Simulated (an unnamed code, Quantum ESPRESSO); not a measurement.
# Na chain with one bond drawn out by 0.6 Å: convergence of pwcond's basis, part 3 of 4

How small a basis still gives the transmission? The junction: Na chain with one bond drawn out by 0.6 Å.

Quantum ESPRESSO 7.5; plane-wave DFT, PBE, GBRV ultrasoft pseudopotentials; cross-check by the unnamed code with PAW datasets.

So far. Step 2 (Self-consistent run): The run needed 12 iterations to bring the estimated error under 1e-07 Ry; the largest force on any atom, held or free, is 0.16 eV/Å.

### 6. Transmission with pwcond.x: ewind 4 Ry, epsproj 1e-05, nz1 3

Level of this step: transmission by pwcond, lead and junction from one cell; plane-wave DFT, PBE, GBRV ultrasoft pseudopotentials (Quantum ESPRESSO).

The input, w4_p1e-05_n3.in:

```
&inputcond
  outdir = './out'
  prefixt = 'scf'
  tran_file = 'w4_p1e-05_n3.dat'
  bdl = 0.8800000000
  bds = 5.3600000000
  ikind = 1
  ewind = 4.0
  epsproj = 1e-05
  nz1 = 3
  energy0 = 2.0
  denergy = -0.1
/
1
  0.00000000 0.00000000 1.00000000
41
```

The run is started by

```console
$ OMP_NUM_THREADS=1 mpirun -n 4 pwcond.x -in w4_p1e-05_n3.in > w4_p1e-05_n3.out
```

The program printed:

```text
[banner, memory and clock lines left out]
Program PWCOND v.7.5 starts
[citation notice left out]

[...]
./out/scf.save/

     IMPORTANT: XC functional enforced from input :
     Exchange-correlation= PBE
                           (   1   4   3   4   0   0   0)
     Any further DFT definition will be discarded
     Please, verify this is what you really want

     Reading collected, re-writing distributed wavefunctions

===== INPUT FILE containing all the regions =====

     GEOMETRY:

     lattice parameter (alat)  =      14.1729  a.u.
[...]
T_tot    -0.30000      0.18436E+01
   T_tot    -0.40000      0.17967E+01
   T_tot    -0.50000      0.17276E+01
   T_tot    -0.60000      0.16208E+01
   T_tot    -0.70000      0.14215E+01
   T_tot    -0.80000      0.93886E+00
   T_tot    -0.90000      0.00000E+00
   T_tot    -1.00000      0.00000E+00
   T_tot    -1.10000      0.00000E+00
   T_tot    -1.20000      0.00000E+00
   T_tot    -1.30000      0.00000E+00
   T_tot    -1.40000      0.00000E+00
   T_tot    -1.50000      0.00000E+00
   T_tot    -1.60000      0.00000E+00
   T_tot    -1.70000      0.00000E+00
   T_tot    -1.80000      0.00000E+00
   T_tot    -1.90000      0.00000E+00
   T_tot    -2.00000      0.00000E+00

[...]
```

Read from the output:

- transmission at the Fermi level, one spin: 0.9360
- conductance: 0.9360 G₀

Per spin. The open channels by energy, zero at the Fermi level:

energy (eV), open channels and a bar:
```
    -2.00       0.00 
    -1.90       0.00 
    -1.80       0.00 
    -1.70       0.00 
    -1.60       0.00 
    -1.50       0.00 
    -1.40       0.00 
    -1.20       0.00 
    -1.10       0.00 
    -1.00       0.00 
    -0.90       0.00 
    -0.80       1.00 ##############################
    -0.70       1.00 ##############################
    -0.60       1.00 ##############################
    -0.50       1.00 ##############################
    -0.40       1.00 ##############################
    -0.30       1.00 ##############################
    -0.20       1.00 ##############################
    -0.10       1.00 ##############################
     0.00       1.00 ##############################
     0.10       1.00 ##############################
     0.20       1.00 ##############################
     0.30       1.00 ##############################
     0.40       1.00 ##############################
     0.50       1.00 ##############################
     0.60       1.00 ##############################
     0.70       1.00 ##############################
     0.80       1.00 ##############################
     0.90       1.00 ##############################
     1.00       1.00 ##############################
     1.10       1.00 ##############################
     1.20       1.00 ##############################
     1.40       1.00 ##############################
     1.50       1.00 ##############################
     1.60       1.00 ##############################
     1.70       1.00 ##############################
     1.80       1.00 ##############################
     1.90       1.00 ##############################
     2.00       1.00 ##############################
```

Per spin. The transmission by energy, zero at the Fermi level:

| energy (eV) | transmission |
| --- | --- |
| -2.00 | 0 |
| -1.90 | 0 |
| -1.80 | 0 |
| -1.70 | 0 |
| -1.60 | 0 |
| -1.50 | 0 |
| -1.40 | 0 |
| -1.20 | 0 |
| -1.10 | 0 |
| -1.00 | 0 |
| -0.90 | 0 |
| -0.80 | 0.469 |
| -0.70 | 0.711 |
| -0.60 | 0.810 |
| -0.50 | 0.864 |
| -0.40 | 0.898 |
| -0.30 | 0.922 |
| -0.20 | 0.936 |
| -0.10 | 0.944 |
| 0.00 | 0.936 |
| 0.10 | 0.953 |
| 0.20 | 0.956 |
| 0.30 | 0.960 |
| 0.40 | 0.964 |
| 0.50 | 0.968 |
| 0.60 | 0.973 |
| 0.70 | 0.977 |
| 0.80 | 0.981 |
| 0.90 | 0.985 |
| 1.00 | 0.989 |
| 1.10 | 0.992 |
| 1.20 | 0.995 |
| 1.40 | 0.998 |
| 1.50 | 1.000 |
| 1.60 | 1.000 |
| 1.70 | 0.999 |
| 1.80 | 0.996 |
| 1.90 | 0.988 |
| 2.00 | 0.968 |

### 7. Transmission with pwcond.x: ewind 4 Ry, epsproj 1e-05, nz1 1

w4_p1e-05_n1.in is the input of step 6 with these lines changed:

```diff
@@ -3,3 +3,3 @@
   prefixt = 'scf'
-  tran_file = 'w4_p1e-05_n3.dat'
+  tran_file = 'w4_p1e-05_n1.dat'
   bdl = 0.8800000000
@@ -9,3 +9,3 @@
   epsproj = 1e-05
-  nz1 = 3
+  nz1 = 1
   energy0 = 2.0
```

The run is started by

```console
$ OMP_NUM_THREADS=1 mpirun -n 4 pwcond.x -in w4_p1e-05_n1.in > w4_p1e-05_n1.out
```

The program printed:

```text
[banner, memory and clock lines left out]
Program PWCOND v.7.5 starts
[citation notice left out]

[...]
./out/scf.save/

     IMPORTANT: XC functional enforced from input :
     Exchange-correlation= PBE
                           (   1   4   3   4   0   0   0)
     Any further DFT definition will be discarded
     Please, verify this is what you really want

     Reading collected, re-writing distributed wavefunctions

===== INPUT FILE containing all the regions =====

     GEOMETRY:

     lattice parameter (alat)  =      14.1729  a.u.
[...]
T_tot    -0.30000      0.18326E+01
   T_tot    -0.40000      0.17772E+01
   T_tot    -0.50000      0.16944E+01
   T_tot    -0.60000      0.15466E+01
   T_tot    -0.70000      0.12167E+01
   T_tot    -0.80000      0.51712E-01
   T_tot    -0.90000      0.00000E+00
   T_tot    -1.00000      0.00000E+00
   T_tot    -1.10000      0.00000E+00
   T_tot    -1.20000      0.00000E+00
   T_tot    -1.30000      0.00000E+00
   T_tot    -1.40000      0.00000E+00
   T_tot    -1.50000      0.00000E+00
   T_tot    -1.60000      0.00000E+00
   T_tot    -1.70000      0.00000E+00
   T_tot    -1.80000      0.00000E+00
   T_tot    -1.90000      0.00000E+00
   T_tot    -2.00000      0.00000E+00

[...]
```

Numbers from this step:

- transmission at the Fermi level, one spin: 0.9527
- conductance: 0.9527 G₀

Per spin. Open channels against energy, zero at the Fermi level:

| energy (eV) | open channels |
| --- | --- |
| -2.00 | 0 |
| -1.90 | 0 |
| -1.70 | 0 |
| -1.60 | 0 |
| -1.40 | 0 |
| -1.30 | 0 |
| -1.20 | 0 |
| -1.00 | 0 |
| -0.90 | 0 |
| -0.80 | 1 |
| -0.60 | 1 |
| -0.50 | 1 |
| -0.30 | 1 |
| -0.20 | 1 |
| -0.10 | 1 |
| 0.00 | 1 |
| 0.10 | 1 |
| 0.20 | 1 |
| 0.30 | 1 |
| 0.50 | 1 |
| 0.60 | 1 |
| 0.80 | 1 |
| 0.90 | 1 |
| 1.00 | 1 |
| 1.20 | 1 |
| 1.30 | 1 |
| 1.40 | 1 |
| 1.60 | 1 |
| 1.70 | 1 |
| 1.90 | 1 |
| 2.00 | 1 |

Per spin. Table of transmission by energy, zero at the Fermi level:

energy (eV), transmission and a bar:
```
    -2.00      0.000 
    -1.90      0.000 
    -1.70      0.000 
    -1.60      0.000 
    -1.40      0.000 
    -1.30      0.000 
    -1.20      0.000 
    -1.00      0.000 
    -0.90      0.000 
    -0.80      0.026 #
    -0.60      0.773 #######################
    -0.50      0.847 #########################
    -0.30      0.916 ###########################
    -0.20      0.935 ############################
    -0.10      0.947 ############################
     0.00      0.953 #############################
     0.10      0.952 #############################
     0.20      0.956 #############################
     0.30      0.960 #############################
     0.50      0.970 #############################
     0.60      0.975 #############################
     0.80      0.984 ##############################
     0.90      0.988 ##############################
     1.00      0.991 ##############################
     1.20      0.995 ##############################
     1.30      0.997 ##############################
     1.40      0.999 ##############################
     1.60      1.000 ##############################
     1.70      0.999 ##############################
     1.90      0.991 ##############################
     2.00      0.978 #############################
```

### 8. The open system

The input, w4_p0.001_n7.in:

```
&inputcond
  outdir = './out'
  prefixt = 'scf'
  tran_file = 'w4_p0.001_n7.dat'
  bdl = 0.8800000000
  bds = 5.3600000000
  ikind = 1
  ewind = 4.0
  epsproj = 0.001
  nz1 = 7
  energy0 = 2.0
  denergy = -0.1
/
1
  0.00000000 0.00000000 1.00000000
41
```

The run is started by

```console
$ OMP_NUM_THREADS=1 mpirun -n 4 pwcond.x -in w4_p0.001_n7.in > w4_p0.001_n7.out
```

The program printed:

```text
[banner, memory and clock lines left out]
Program PWCOND v.7.5 starts
[citation notice left out]

[...]
./out/scf.save/

     IMPORTANT: XC functional enforced from input :
     Exchange-correlation= PBE
                           (   1   4   3   4   0   0   0)
     Any further DFT definition will be discarded
     Please, verify this is what you really want

     Reading collected, re-writing distributed wavefunctions

===== INPUT FILE containing all the regions =====

     GEOMETRY:

     lattice parameter (alat)  =      14.1729  a.u.
[...]
T_tot    -0.30000      0.18442E+01
   T_tot    -0.40000      0.17981E+01
   T_tot    -0.50000      0.17299E+01
   T_tot    -0.60000      0.16257E+01
   T_tot    -0.70000      0.14350E+01
   T_tot    -0.80000      0.98409E+00
   T_tot    -0.90000      0.00000E+00
   T_tot    -1.00000      0.00000E+00
   T_tot    -1.10000      0.00000E+00
   T_tot    -1.20000      0.00000E+00
   T_tot    -1.30000      0.00000E+00
   T_tot    -1.40000      0.00000E+00
   T_tot    -1.50000      0.00000E+00
   T_tot    -1.60000      0.00000E+00
   T_tot    -1.70000      0.00000E+00
   T_tot    -1.80000      0.00000E+00
   T_tot    -1.90000      0.00000E+00
   T_tot    -2.00000      0.00000E+00

[...]
```

The run finished, but its numbers are not taken as the system's. The fault: a transmission that the second code doesn't bear out within a factor of two.

### 9. The open system

The input, w2_p1e-05_n7.in:

```
&inputcond
  outdir = './out'
  prefixt = 'scf'
  tran_file = 'w2_p1e-05_n7.dat'
  bdl = 0.8800000000
  bds = 5.3600000000
  ikind = 1
  ewind = 2.0
  epsproj = 1e-05
  nz1 = 7
  energy0 = 2.0
  denergy = -0.1
/
1
  0.00000000 0.00000000 1.00000000
41
```

The run is started by

```console
$ OMP_NUM_THREADS=1 mpirun -n 4 pwcond.x -in w2_p1e-05_n7.in > w2_p1e-05_n7.out
```

The program printed:

```text
[banner, memory and clock lines left out]
Program PWCOND v.7.5 starts
[citation notice left out]

[...]
./out/scf.save/

     IMPORTANT: XC functional enforced from input :
     Exchange-correlation= PBE
                           (   1   4   3   4   0   0   0)
     Any further DFT definition will be discarded
     Please, verify this is what you really want

     Reading collected, re-writing distributed wavefunctions

===== INPUT FILE containing all the regions =====

     GEOMETRY:

     lattice parameter (alat)  =      14.1729  a.u.
[...]
T_tot    -0.30000      0.18443E+01
   T_tot    -0.40000      0.17983E+01
   T_tot    -0.50000      0.17302E+01
   T_tot    -0.60000      0.16262E+01
   T_tot    -0.70000      0.14362E+01
   T_tot    -0.80000      0.98760E+00
   T_tot    -0.90000      0.00000E+00
   T_tot    -1.00000      0.00000E+00
   T_tot    -1.10000      0.00000E+00
   T_tot    -1.20000      0.00000E+00
   T_tot    -1.30000      0.00000E+00
   T_tot    -1.40000      0.00000E+00
   T_tot    -1.50000      0.00000E+00
   T_tot    -1.60000      0.00000E+00
   T_tot    -1.70000      0.00000E+00
   T_tot    -1.80000      0.00000E+00
   T_tot    -1.90000      0.00000E+00
   T_tot    -2.00000      0.00000E+00

[...]
```

The run finished, but its numbers are not taken as the system's. The fault: a transmission that the second code doesn't bear out within a factor of two.

### 10. Transmission with pwcond.x: ewind 1 Ry, epsproj 0.001, nz1 5

The input, w1_p0.001_n5.in:

```
&inputcond
  outdir = './out'
  prefixt = 'scf'
  tran_file = 'w1_p0.001_n5.dat'
  bdl = 0.8800000000
  bds = 5.3600000000
  ikind = 1
  ewind = 1.0
  epsproj = 0.001
  nz1 = 5
  energy0 = 2.0
  denergy = -0.1
/
1
  0.00000000 0.00000000 1.00000000
41
```

The run is started by

```console
$ OMP_NUM_THREADS=1 mpirun -n 4 pwcond.x -in w1_p0.001_n5.in > w1_p0.001_n5.out
```

The program printed:

```text
[banner, memory and clock lines left out]
Program PWCOND v.7.5 starts
[citation notice left out]

[...]
./out/scf.save/

     IMPORTANT: XC functional enforced from input :
     Exchange-correlation= PBE
                           (   1   4   3   4   0   0   0)
     Any further DFT definition will be discarded
     Please, verify this is what you really want

     Reading collected, re-writing distributed wavefunctions

===== INPUT FILE containing all the regions =====

     GEOMETRY:

     lattice parameter (alat)  =      14.1729  a.u.
[...]
T_tot    -0.30000      0.18434E+01
   T_tot    -0.40000      0.17970E+01
   T_tot    -0.50000      0.17284E+01
   T_tot    -0.60000      0.16229E+01
   T_tot    -0.70000      0.14276E+01
   T_tot    -0.80000      0.96103E+00
   T_tot    -0.90000      0.00000E+00
   T_tot    -1.00000      0.00000E+00
   T_tot    -1.10000      0.00000E+00
   T_tot    -1.20000      0.00000E+00
   T_tot    -1.30000      0.00000E+00
   T_tot    -1.40000      0.00000E+00
   T_tot    -1.50000      0.00000E+00
   T_tot    -1.60000      0.00000E+00
   T_tot    -1.70000      0.00000E+00
   T_tot    -1.80000      0.00000E+00
   T_tot    -1.90000      0.00000E+00
   T_tot    -2.00000      0.00000E+00

[...]
```

Numbers from this step:

```
transmission at the Fermi level, one spin : 0.8913
conductance                               : 0.8913 G₀
```

Per spin. Table of open channels by energy, zero at the Fermi level:

(Unchanged from step 7.)

Per spin. Transmission against energy, zero at the Fermi level:

| energy (eV) | transmission |
| --- | --- |
| -2.00 | 0 |
| -1.90 | 0 |
| -1.70 | 0 |
| -1.60 | 0 |
| -1.40 | 0 |
| -1.30 | 0 |
| -1.20 | 0 |
| -1.00 | 0 |
| -0.90 | 0 |
| -0.80 | 0.481 |
| -0.60 | 0.811 |
| -0.50 | 0.864 |
| -0.30 | 0.922 |
| -0.20 | 0.936 |
| -0.10 | 0.944 |
| 0.00 | 0.891 |
| 0.10 | 0.952 |
| 0.20 | 0.956 |
| 0.30 | 0.960 |
| 0.50 | 0.968 |
| 0.60 | 0.973 |
| 0.80 | 0.981 |
| 0.90 | 0.985 |
| 1.00 | 0.989 |
| 1.20 | 0.994 |
| 1.30 | 0.997 |
| 1.40 | 0.998 |
| 1.60 | 1.000 |
| 1.70 | 0.999 |
| 1.90 | 0.988 |
| 2.00 | 0.968 |

### 11. The open system

The input, w1_p1e-05_n7.in:

```
&inputcond
  outdir = './out'
  prefixt = 'scf'
  tran_file = 'w1_p1e-05_n7.dat'
  bdl = 0.8800000000
  bds = 5.3600000000
  ikind = 1
  ewind = 1.0
  epsproj = 1e-05
  nz1 = 7
  energy0 = 2.0
  denergy = -0.1
/
1
  0.00000000 0.00000000 1.00000000
41
```

The run is started by

```console
$ OMP_NUM_THREADS=1 mpirun -n 4 pwcond.x -in w1_p1e-05_n7.in > w1_p1e-05_n7.out
```

The program printed:

```text
[banner, memory and clock lines left out]
Program PWCOND v.7.5 starts
[citation notice left out]

[...]
./out/scf.save/

     IMPORTANT: XC functional enforced from input :
     Exchange-correlation= PBE
                           (   1   4   3   4   0   0   0)
     Any further DFT definition will be discarded
     Please, verify this is what you really want

     Reading collected, re-writing distributed wavefunctions

===== INPUT FILE containing all the regions =====

     GEOMETRY:

     lattice parameter (alat)  =      14.1729  a.u.
[...]
T_tot    -0.30000      0.18442E+01
   T_tot    -0.40000      0.17983E+01
   T_tot    -0.50000      0.17300E+01
   T_tot    -0.60000      0.16260E+01
   T_tot    -0.70000      0.14357E+01
   T_tot    -0.80000      0.98612E+00
   T_tot    -0.90000      0.00000E+00
   T_tot    -1.00000      0.00000E+00
   T_tot    -1.10000      0.00000E+00
   T_tot    -1.20000      0.00000E+00
   T_tot    -1.30000      0.00000E+00
   T_tot    -1.40000      0.00000E+00
   T_tot    -1.50000      0.00000E+00
   T_tot    -1.60000      0.00000E+00
   T_tot    -1.70000      0.00000E+00
   T_tot    -1.80000      0.00000E+00
   T_tot    -1.90000      0.00000E+00
   T_tot    -2.00000      0.00000E+00

[...]
```

The run finished, but its numbers are not taken as the system's. The fault: a transmission that the second code doesn't bear out within a factor of two.

(Part 3 of 4 ends here.)

[Logs are printed without paths, hosts, clocks, repeated set-up lines and the standing remarks that a program may print on its own settings, such as how far it seeks lower states.]

[Hosts, paths, dates, database ids (printed as entryN), source tags and the programs' standing remarks are cut or masked in the printed files.]

[Maps of the electrostatic potential energy from the unnamed code leave out the sawtooth potential of an applied field or a dipole correction, so their vacuum need not be flat; planar profiles and work functions include it.]
